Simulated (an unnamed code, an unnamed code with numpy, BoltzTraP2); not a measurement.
# NaTlF2 (invented, CuAu-ordered zincblende type): Seebeck coefficient, 300 K against p-type doping, fitted and tested on a withheld row

System: NaTlF2 (invented, CuAu-ordered zincblende type), 1 Na, 1 Tl and 2 F in the cell, space group P-4m2. Cell as run: a = 3.672, b = 3.672, c = 5.759 Å, angles 90.0, 90.0, 90.0°, 4 atoms. From the study “Band extrema and thermoelectric coefficients of NaTlF2 (invented, CuAu-ordered zincblende type)”.

Method: DFT LDA, scalar-relativistic, plane waves, PAW (unnamed code). Settings shared by all rows: cutoff 420 eV. Semilocal functionals usually give gaps that are too small, and light masses that are too light along with them. Spin–orbit coupling is left out, which can shift and split bands of the heavier elements. The structure was built on a prototype and is not known to exist; its stability against other structures was not tested.

Boltzmann transport in rigid bands with a constant relaxation time, without phonon drag. Mean of the diagonal.

Computed values, one withheld:

```
p-type doping (cm⁻³)  Seebeck coefficient, 300 K (μV/K)
            1.000e17                              741.3
            1.000e18                                  ?
            3.000e18                              448.7
            1.000e19                              346.1
            3.000e19                              254.8
            1.000e20                              161.6
            3.000e20                               89.1
            1.000e21                               28.0
```

What Seebeck coefficient, 300 K should the row at p-type doping = 1.000e18 cm⁻³ hold? Fit a suitable law to the other rows.

**Law.** For a non-degenerate semiconductor the Seebeck coefficient moves by (k/e) ln 10 = 198 μV/K for each decade of carriers, a straight line in log10 n. Only rows with |S| over 200 μV/K (a picked bound, near the onset of degeneracy) and past any maximum of |S| are used. In symbols, S = c0 + c1 log10 n, with Seebeck coefficient, 300 K in μV/K.

**Fit.** Least squares on 4 rows: the means are 18.4885 for log10 n and 447.725 for the value; the sums about the means are Sxx = 3.45453 and Sxy = -679.685. So c1 = Sxy/Sxx = -196.752 and c0 = 447.725 − c1 × 18.4885 = 4085.37.

```
p-type doping (cm⁻³)  log10 n  computed     fit  computed − fit
            1.000e17       17     741.3  740.59            0.71
            3.000e18   18.477     448.7  449.98           -1.28
            1.000e19       19     346.1  347.08           -0.98
            3.000e19   19.477     254.8  253.23            1.57
```

The slope is -197 μV/K a decade, 99 % of the non-degenerate 198.

**Prediction.** At p-type doping = 1.000e18 cm⁻³, log10 n = 18, so the law predicts 543.83 μV/K. The computed value is 543.0 μV/K, 0.83 below the prediction (0.2 % of it). The row lies between fitted rows, so this is an interpolation. The miss is smaller than the rms residual of the fit, 1.18.

Measured cost of this study's runs, whether or not they are used above (unnamed code, LDA, NaTlF2, 4 atoms, cutoff 420 eV), all on 2 threads of Arm Neoverse V2, shared host:

| run | k-mesh | dense mesh | runs | wall time |
| --- | --- | --- | --- | --- |
| SCF | 4×4×4 | – | 1 | 1.4 s |
| cell relaxation | 6×6×4 | – | 1 | 16 s |
| cell relaxation | 8×8×6 | – | 2 | 32 to 35 s each |
| SCF, dense-mesh levels and bands, from a saved state | 8×8×6 | 16×16×10 | 1 | 23 s |
| SCF and states at listed k-points, from a saved state | 8×8×6 | – | 1 | 15 s |

[Launcher and loader lines and one remark on files are left out of these logs.]

[Logs are printed without paths, hosts, clocks, repeated set-up lines and the standing remarks that a program may print on its own settings, such as how far it seeks lower states.]

[Hosts, paths, dates, database ids (printed as entryN), source tags and the programs' standing remarks are cut or masked in the printed files.]
